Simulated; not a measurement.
# Phonons of PtS2 (P-3m1) against volume

Aim: how do the optical modes of PtS2 (P-3m1) move with volume?

Main program and level: unnamed code; DFT PBE+D3(BJ), scalar-relativistic, plane waves, PAW; PAW set soft_1.

**1. The starting structure**

The structure is trigonal, space group P-3m1 (No. 164). The conventional cell has a = 3.543 Å, b = 3.543 Å, c = 5.039 Å, α = 90.00°, β = 90.00°, γ = 120.00°. Nearest to S lie 3 Pt at 2.34 Å. Pt has 6 S at 2.34 Å nearest. Farther neighbours and most contacts between anions are not listed.

**2. A rough relaxation first**

A rough relaxation comes first, because large forces or stress need no tight tolerances yet.

File input.yaml:

```yaml
crystal:
  lattice:
    - [3.5432, 0.0, 0.0]
    - [-1.7716, 3.0685012107, 0.0]
    - [0.0, 0.0, 5.0388]
  atoms:
    - { symbol: S, position: [0.33333333, 0.66666667, 0.227] }
    - { symbol: S, position: [0.66666667, 0.33333333, 0.773] }
    - { symbol: Pt, position: [0.0, 0.0, 0.0] }
kpoints:
  mp_grid: { grid: [6, 6, 4] }
hamiltonian:
  xc: pbe
  dispersion: d3bj
  pseudopotentials: { kind: paw, paw: { folder: soft_1 } }
scf:
  occupations: { method: gaussian, width: 0.1 }
output:
  forces: true
  stress: true
  eigenvalues: true
relax:
  adjacent_minimum: "off"
  f_tol: 0.05
  max_steps: 80
  cell: { stress_tol: 0.5 }
```

The run is started by

```
> dft run input.yaml --threads 4 --pin off --max-ram 10240MiB --backend cpu --events-out ev --progress --plain --runs-dir out
```

Numbers of over 12 decimals in the logs are rounded to 6 here.

What it wrote:

```text
The last accepted step is kept in <dir> (removed where the run ends without a failure and the disk answers)
Engine: dft, x86_64-unknown-linux-gnu
Pseudopotentials: kind: paw
Pseudopotential: S, paw, valence charge 6, recommended cutoff 420 eV (normal), soft_1/S.paw
Pseudopotential: Pt, paw, valence charge 18, recommended cutoff 420 eV (normal), soft_1/Pt.paw
Functional definition: PBE
[...]
cell:  # Å, volume = 52.7524 Å³
    - [3.577977, 0, 1.2033470828392567e-17]
    - [-1.788989, 3.098619, -6.016735414196287e-18]
    - [1.7112850759199588e-17, 0, 4.758135]
  atoms:
    - { symbol: S, position: [0.333333, 0.666667, 0.254602] }
    - { symbol: S, position: [0.666667, 0.333333, 0.745398] }
    - { symbol: Pt, position: [0, 0, -1.778744534256867e-18] }
[key lines of the parts left out:]
SCF converged after 6 iterations
Free energy (F): -14331.151683 eV
Fermi energy:    12.125859 eV
P = ⅓ Tr σ = -0.2158 GPa (-2.158 kbar)
```

Elapsed: 2.7 s, on 4 threads of AMD EPYC 7B13 (Zen 3), shared host; peak memory 0.4 GiB.

Step by step:

| step | energy less that of the first step (eV) | largest force component (eV/Å) | pressure (GPa) | volume (Å³) |
| --- | --- | --- | --- | --- |
| 1 | 0.0000 | 1.2926 | 7.80 | 54.78 |
| 2 | -0.1164 | 0.2903 | 0.78 | 51.90 |
| 3 | -0.1359 | 0.0438 | -0.80 | 53.24 |
| 4 | -0.1374 | 0.0102 | -0.21 | 52.75 |
| 5* | -0.1369 | 0.0102 | -0.22 | 52.75 |

Relaxation steps marked * repeat the geometry before them on a plane-wave basis chosen anew for their cell, so energy and pressure can jump there.

Forces are held to the 12 operations that the run works with; a distortion that breaks them can't arise in this run.

| conventional cell, symmetrised | before | after | change |
| --- | --- | --- | --- |
| a (Å) | 3.543 | 3.578 | +1.0 % |
| b (Å) | 3.543 | 3.578 | +1.0 % |
| c (Å) | 5.039 | 4.758 | -5.6 % |
| volume (Å³/atom) | 18.26 | 17.58 | -3.7 % |

The atoms that moved most (Å, as changes of fractional coordinates times the final cell):

| atom | dx | dy | dz | length |
| --- | --- | --- | --- | --- |
| S2 | 0.000 | 0.000 | -0.131 | 0.131 |
| S1 | 0.000 | 0.000 | 0.131 | 0.131 |

Final coordinates:

```cif
data_structure
_symmetry_space_group_name_H-M 'P 1'
_symmetry_Int_Tables_number 1
_cell_length_a 3.5780
_cell_length_b 3.5780
_cell_length_c 4.7581
_cell_angle_alpha 90.000
_cell_angle_beta 90.000
_cell_angle_gamma 120.000
_cell_volume 52.75
loop_
_atom_site_label
_atom_site_type_symbol
_atom_site_fract_x
_atom_site_fract_y
_atom_site_fract_z
_atom_site_occupancy
S1 S 0.33333 0.66667 0.25460 1
S2 S 0.66667 0.33333 0.74540 1
Pt3 Pt 0.00000 0.00000 0.00000 1
```

A gap read on the k-mesh alone can miss the band edges.

This step gave:

```
pressure          : -0.2158 GPa
volume per atom   : 17.58 Å³
gap on the k-mesh : 0.2084 eV
```

In this step the volume went from 18.26 to 17.58 Å³/atom.

**3. Relaxation**

The cell and atoms are relaxed, since residual forces and stress would shift the frequencies.

input.yaml, the sections that differ from step 2:

```yaml
crystal:
  lattice:
    - [3.5779770718, 0.0, 0.0]
    - [-1.7889885359, 3.0986190384, 0.0]
    - [0.0, 0.0, 4.7581350913]
  atoms:
    - { symbol: S, position: [0.3333333333, 0.6666666667, 0.2546022568] }
    - { symbol: S, position: [0.6666666667, 0.3333333333, 0.7453977432] }
    - { symbol: Pt, position: [0.0, 0.0, 0.0] }
kpoints:
  mp_grid: { grid: [12, 12, 8] }
scf:
  occupations: { method: gaussian, width: 0.01 }
relax:
  adjacent_minimum: "off"
  f_tol: 0.005
  max_steps: 80
  cell: { stress_tol: 0.05 }
# hamiltonian, output: as in step 2
```

What it wrote:

```text
[...]
Crystal: 3 atoms, lattice volume = 52.752 Å³
Basis set: ecut = 420 eV, 1005 PW (Γ), exchange–correlation on 48×48×64 points (8 copies of the dense FFT grid, shifted against one another)
Bands: 19, of which v1, the nominal top of the filled ones, is band 15 counted from 1 (14 counted from 0)
Symmetry: 12 space group operations
[...]
k-points: 131 of 1152
[...]
--- Relaxed structure (5 steps of the walk, 5 accepted, 1 SCFs on fresh bases) ---
[...]
cell:  # Å, volume = 51.8555 Å³
    - [3.583086, 0, -8.428696564159359e-18]
    - [-1.791543, 3.103043, 4.2143482820796835e-18]
    - [-1.1208813273714826e-17, 0, 4.663908]
  atoms:
    - { symbol: S, position: [0.333333, 0.666667, 0.258645] }
    - { symbol: S, position: [0.666667, 0.333333, 0.741355] }
    - { symbol: Pt, position: [0, 0, -2.430536954346754e-19] }
[key lines of the parts left out:]
SCF converged after 6 iterations
Free energy (F): -14331.159543 eV
Fermi energy:    12.512871 eV
P = ⅓ Tr σ = 0.0006 GPa (0.006 kbar)
```

Run time: 9 s. Hardware: 4 threads; peak memory 0.48 GiB.

Step by step:

| step | energy less that of the first step (eV) | largest force component (eV/Å) | pressure (GPa) | volume (Å³) |
| --- | --- | --- | --- | --- |
| 1 | 0.0000 | 0.0081 | -0.28 | 52.75 |
| 2 | -0.0016 | 0.0026 | 0.01 | 52.22 |
| 3 | -0.0022 | 0.0223 | 0.07 | 51.74 |
| 4 | -0.0023 | 0.0059 | -0.02 | 51.84 |
| 5 | -0.0023 | 0.0007 | 0.00 | 51.86 |
| 6* | -0.0021 | 0.0008 | 0.00 | 51.86 |

Relaxation steps marked * repeat the geometry before them on a plane-wave basis chosen anew for their cell, so energy and pressure can jump there.

Forces are held to the 12 operations that the run works with; a distortion that breaks them can't arise in this run.

| conventional cell, symmetrised | before | after | change |
| --- | --- | --- | --- |
| a (Å) | 3.578 | 3.583 | +0.1 % |
| b (Å) | 3.578 | 3.583 | +0.1 % |
| c (Å) | 4.758 | 4.664 | -2.0 % |
| volume (Å³/atom) | 17.58 | 17.29 | -1.7 % |

The atoms that moved most (Å, as changes of fractional coordinates times the final cell):

| atom | dx | dy | dz | length |
| --- | --- | --- | --- | --- |
| S2 | 0.000 | 0.000 | -0.019 | 0.019 |
| S1 | 0.000 | 0.000 | 0.019 | 0.019 |

Final coordinates:

```
S Pt
1.0
     3.58309    0.00000    0.00000
    -1.79154    3.10304    0.00000
     0.00000    0.00000    4.66391
S Pt
2 1
Direct
  0.33333 0.66667 0.25864
  0.66667 0.33333 0.74136
  0.00000 0.00000 0.00000
```

This step gave:

- pressure: 6.36e-4 GPa
- volume per atom: 17.29 Å³
- gap on the k-mesh: 0.05738 eV

In this step the volume went from 17.58 to 17.29 Å³/atom.

**4. Tight relaxation**

Phonons need small forces and stress, so the relaxation is finished with tight tolerances on 12×12×8 k points.

input.yaml, the sections that differ from step 3:

```yaml
crystal:
  lattice:
    - [3.5830856959, 0.0, 0.0]
    - [-1.7915428479, 3.1030432365, 0.0]
    - [0.0, 0.0, 4.6639075041]
  atoms:
    - { symbol: S, position: [0.3333333333, 0.6666666667, 0.2586449272] }
    - { symbol: S, position: [0.6666666667, 0.3333333333, 0.7413550728] }
    - { symbol: Pt, position: [0.0, 0.0, 0.0] }
relax:
  adjacent_minimum: "off"
  f_tol: 0.001
  max_steps: 60
  cell: { stress_tol: 0.01 }
# kpoints, hamiltonian, scf, output: as in step 3
```

What it wrote:

```text
[...]
Crystal: 3 atoms, lattice volume = 51.856 Å³
Basis set: ecut = 420 eV, 993 PW (Γ), exchange–correlation on 48×48×64 points (8 copies of the dense FFT grid, shifted against one another)
Bands: 19, of which v1, the nominal top of the filled ones, is band 15 counted from 1 (14 counted from 0)
Symmetry: 12 space group operations
[...]
k-points: 131 of 1152
[...]
--- Relaxed structure (1 steps of the walk, 1 accepted, 1 SCFs on fresh bases) ---
[...]
cell:  # Å, volume = 51.8555 Å³
    - [3.583086, -2.886740003281369e-11, 0.0]
    - [-1.791543, 3.103043, 0.0]
    - [0.0, 0.0, 4.6639075041]
  atoms:
    - { symbol: S, position: [0.333333, 0.666667, 0.2586449272] }
    - { symbol: S, position: [0.666667, 0.333333, 0.7413550728] }
    - { symbol: Pt, position: [0.0, 0.0, 0.0] }
[key lines of the parts left out:]
SCF converged after 8 iterations
Free energy (F): -14331.159543 eV
Fermi energy:    12.512871 eV
P = ⅓ Tr σ = 0.0006 GPa (0.006 kbar)
```

Elapsed: 3.8 s, on 4 threads; peak memory 0.48 GiB.

Little changed from the start: no atom moved by 0.005 Å and no cell edge by 0.1 %.

The largest force component left is 0.77 meV/Å and the pressure is 0.001 GPa, within the tolerances set. The cell now holds 17.29 Å³/atom.

**5. Zone-centre response at rest**

The force constants come from the linear response of the density to a displacement.

The modes at rest are the reference of the series.

input.yaml, the sections that differ from step 4:

```yaml
crystal:
  lattice:
    - [3.5830856959, 0.0, 0.0]
    - [-1.7915428479, 3.1030432366, 0.0]
    - [0.0, 0.0, 4.6639075041]
  atoms:
    - { symbol: S, position: [0.3333333333, 0.6666666667, 0.2586449272] }
    - { symbol: S, position: [0.6666666667, 0.3333333333, 0.7413550728] }
    - { symbol: Pt, position: [0.0, 0.0, 0.0] }
output:
  eigenvalues: true
phonons:
  method: dfpt
# kpoints, hamiltonian, scf: as in step 4
# relax: removed
```

What it wrote:

```text
[...]
Crystal: 3 atoms, lattice volume = 51.856 Å³
Basis set: ecut = 420 eV, 993 PW (Γ), exchange–correlation on 48×48×64 points (8 copies of the dense FFT grid, shifted against one another)
Bands: 19, of which v1, the nominal top of the filled ones, is band 15 counted from 1 (14 counted from 0)
Symmetry: 12 space group operations
k-points: 320 of 1152 (irreducible under 2 space group operations, time reversal used)
[...]
SCF iter   1: F=—  HF=-14331.672596 eV  |F-HF|=—  |Δ(HF+E_count)|=         —  Δρ=7.85e-2  dr2=2.82e0  ethr=3.10e-3  ⟨swp⟩=6.4  Hψ=33915  notcnv=0
[...]
SCF iter  10: F=-14331.159543 eV  HF=-14331.159543 eV  |F-HF|=7.28e-12  |Δ(HF+E_count)|=  6.00e-11  Δρ=8.35e-8  dr2=2.93e-12  ethr=1.00e-12  ⟨swp⟩=7.0  Hψ=30704  notcnv=0
SCF 1 converged in 10 iterations: F = -14331.159543 eV  dr2 = 2.93e-12
[...]
DFPT response loops at Γ: preconditioner auto → Kerker (q_TF=auto, 2.490 Å⁻¹) (partly filled bands, converged f_vac=0.002); β = 1.00, the filter's whole step (`scf.mixing.beta` (0.50) is not read by the response loops under this deck's `scf.mixing.preconditioner`; to damp them name `kerker` or `kerker_dos`, under which they read `scf.mixing.beta`, and type it under 1.00, their step now; both keys bind the ground state too); Broyden in place of MSR1
SCF converged after 10 iterations
Free energy (F): -14331.159543 eV
[...]
Internal energy: -14331.159543 eV  (E = F + TS)
E sigma→0 (E₀):  -14331.159543 eV
Fermi energy:    12.512871 eV
[...]
--- Band table (eV; the first three rows and the last of 320) ---
  k-point 0: bands = [... 11 lower, 9.9526, 10.8349, 10.8349, 12.4857, 13.5988, 13.5988, 16.0318, 17.4209]
  k-point 1: bands = [... 11 lower, 9.9158, 10.7458, 10.7458, 12.1886, 13.7536, 13.7536, 16.2040, 17.7291]
  k-point 2: bands = [... 11 lower, 9.7659, 10.5506, 10.5506, 11.5622, 14.1265, 14.1265, 16.6908, 18.3978]
  k-point 319: bands = [... 11 lower, 8.8792, 9.1590, 9.6204, 10.2247, 13.9125, 14.1400, 18.4830, 18.9691]
--- Phonons (Γ-DFPT): 4 representative perturbations + reference, on 320 of 1152 k-points (Σ response iterations 12) ---
  k mesh reduced under 2 symmetry operations, with k and −k counted as one. Each operation leaves every solved perturbation unchanged. A smaller set is not used because it would not reduce the number of displacements times k-points to solve
  ASR residual: 1.422e-5 → 0.000e0 eV/Å²; symmetrization residual: 8.233e-6 eV/Å²
  pairwise dispersion correction: d3bj (s6 = 1.0, s8 = 0.7875, a1 = 0.4289, a2_bohr = 4.4407), with the weights of each atom's references fixed at the reference crystal's, and the forces and stress that the weights' published response gives there kept as a pressure on the atom's counted neighbours (hamiltonian.dispersion)
  ASR residual per site (eV/Å²): 1.23e-5 1.23e-5 1.42e-5
  Γ frequencies (cm⁻¹): 0.00 0.00 0.00 294.25 294.25 303.11 303.11 320.22 331.69
  non-analytic LO–TO correction: not included (Born effective charges unavailable; polar crystals: no LO–TO splitting at Γ)
```

Run time: 25 s. Hardware: 4 threads; peak memory 1.1 GiB; 93 s of CPU time.

This step gave:

```
sum-rule residual before enforcement                    : 1.42e-5 eV/Å²
point group                                             : -3m
highest optical mode at the zone centre (no LO-TO term) : 331.7 cm⁻¹
lowest optical zone-centre mode                         : 294.2 cm⁻¹
```

Without the LO-TO term. Patterns of degenerate modes are one choice out of their space. Modes at Γ, with each element's share of the kinetic energy:

| mode | frequency (cm⁻¹) | symmetry | S % | Pt % |
| --- | --- | --- | --- | --- |
| 1 | 0.0 | acoustic | 25 | 75 |
| 2 | 0.0 | acoustic | 25 | 75 |
| 3 | 0.0 | acoustic | 25 | 75 |
| 4 | 294.2 | Eg | 100 | 0 |
| 5 | 294.2 | Eg | 100 | 0 |
| 6 | 303.1 | Eu | 75 | 25 |
| 7 | 303.1 | Eu | 75 | 25 |
| 8 | 320.2 | A2u | 75 | 25 |
| 9 | 331.7 | A1g | 100 | 0 |

Displacements in mode 5 (294.2 cm⁻¹), the largest set to 1:
```
S1   0.00 -1.00  0.00
S2   0.00  1.00  0.00
Pt3  0.00  0.00  0.00
```

Displacements in mode 6 (303.1 cm⁻¹), the largest set to 1:
```
S1   0.00  1.00  0.00
S2   0.00  1.00  0.00
Pt3  0.00 -0.33  0.00
```

Before it was imposed, the acoustic sum rule was missed by 1.4e-5 eV/Å². Small misses are needed for a sound result but don't prove that mesh and cutoff are converged. The lowest optical mode is real, 294 cm⁻¹.

**6. A member of the series: 1.06 times the volume at rest**

The cell is set to 1.06 times the volume at rest, and shape and atoms relax at that volume.

input.yaml, the sections that differ from step 5:

```yaml
crystal:
  lattice:
    - [3.6081390161, 0.0, 0.0]
    - [-1.804069508, 3.1247400483, 0.0]
    - [0.0, 0.0, 4.8753259952]
  atoms:
    - { symbol: S, position: [0.3333333333, 0.6666666667, 0.2499808215] }
    - { symbol: S, position: [0.6666666667, 0.3333333333, 0.7500191785] }
    - { symbol: Pt, position: [0.0, 0.0, 0.0] }
output:
  forces: true
  stress: true
  eigenvalues: true
relax:
  adjacent_minimum: "off"
  f_tol: 0.001
  max_steps: 60
  cell: { stress_tol: 0.01, fix: [volume] }
# kpoints, hamiltonian, scf: as in step 5
# phonons: removed
```

What it wrote:

```text
[...]
Crystal: 3 atoms, lattice volume = 54.967 Å³
Basis set: ecut = 420 eV, 1049 PW (Γ), exchange–correlation on 50×50×72 points (8 copies of the dense FFT grid, shifted against one another)
Bands: 19, of which v1, the nominal top of the filled ones, is band 15 counted from 1 (14 counted from 0)
Symmetry: 12 space group operations
[...]
k-points: 131 of 1152
[...]
--- Relaxed structure (4 steps of the walk, 4 accepted, 1 SCFs on fresh bases) ---
[...]
cell:  # Å, volume = 54.9668 Å³
    - [3.584641, -2.8679486320753e-11, -1.5161095765435476e-18]
    - [-1.792320, 3.104390, 7.580547882612504e-19]
    - [-2.048570855265279e-18, 0, 4.939454]
  atoms:
    - { symbol: S, position: [0.333333, 0.666667, 0.245666] }
    - { symbol: S, position: [0.666667, 0.333333, 0.754334] }
    - { symbol: Pt, position: [0, 0, 0.0] }
[key lines of the parts left out:]
SCF converged after 6 iterations
Free energy (F): -14331.142095 eV
Fermi energy:    11.350339 eV
P = ⅓ Tr σ = -1.5514 GPa (-15.514 kbar)
```

Elapsed: 8.2 s, on 4 threads; peak memory 0.5 GiB.

The steps of the relaxation:

| step | energy less that of the first step (eV) | largest force component (eV/Å) | pressure (GPa) | volume (Å³) |
| --- | --- | --- | --- | --- |
| 1 | 0.0000 | 0.2203 | -3.72 | 54.97 |
| 2 | -0.0067 | 0.0453 | -1.60 | 54.97 |
| 3 | -0.0071 | 0.0006 | -1.57 | 54.97 |
| 4 | -0.0071 | 0.0000 | -1.55 | 54.97 |
| 5* | -0.0071 | 0.0000 | -1.55 | 54.97 |

Relaxation steps marked * repeat the geometry before them on a plane-wave basis chosen anew for their cell, so energy and pressure can jump there.

Forces are held to the 12 operations that the run works with; a distortion that breaks them can't arise in this run.

| conventional cell, symmetrised | before | after | change |
| --- | --- | --- | --- |
| a (Å) | 3.608 | 3.585 | -0.7 % |
| b (Å) | 3.608 | 3.585 | -0.7 % |
| c (Å) | 4.875 | 4.939 | +1.3 % |
| volume (Å³/atom) | 18.32 | 18.32 | -0.0 % |

The atoms that moved most (Å, as changes of fractional coordinates times the final cell):

| atom | dx | dy | dz | length |
| --- | --- | --- | --- | --- |
| S2 | 0.000 | 0.000 | 0.021 | 0.021 |
| S1 | 0.000 | 0.000 | -0.021 | 0.021 |

The relaxed structure:

```xyz
3
Lattice="3.5846 0.0000 0.0000 -1.7923 3.1044 0.0000 0.0000 0.0000 4.9395" Properties=species:S:1:pos:R:3 pbc="T T T"
S     0.0000    2.0696    1.2135
S     1.7923    1.0348    3.7260
Pt    0.0000    0.0000    0.0000
```

Numbers from this step:

```yaml
pressure: -1.551 GPa
gap_on_the_k_mesh: 0.5034 eV
volume_per_atom: 18.32 Å³
```

The largest force component left is 0.030 meV/Å, at a pressure of -1.55 GPa.

[end of part 1 of 2]

[Logs are printed without paths, hosts, clocks, repeated set-up lines and the standing remarks that a program may print on its own settings, such as how far it seeks lower states.]

[Hosts, paths, dates, database ids (printed as entryN), source tags and the programs' standing remarks are cut or masked in the printed files.]
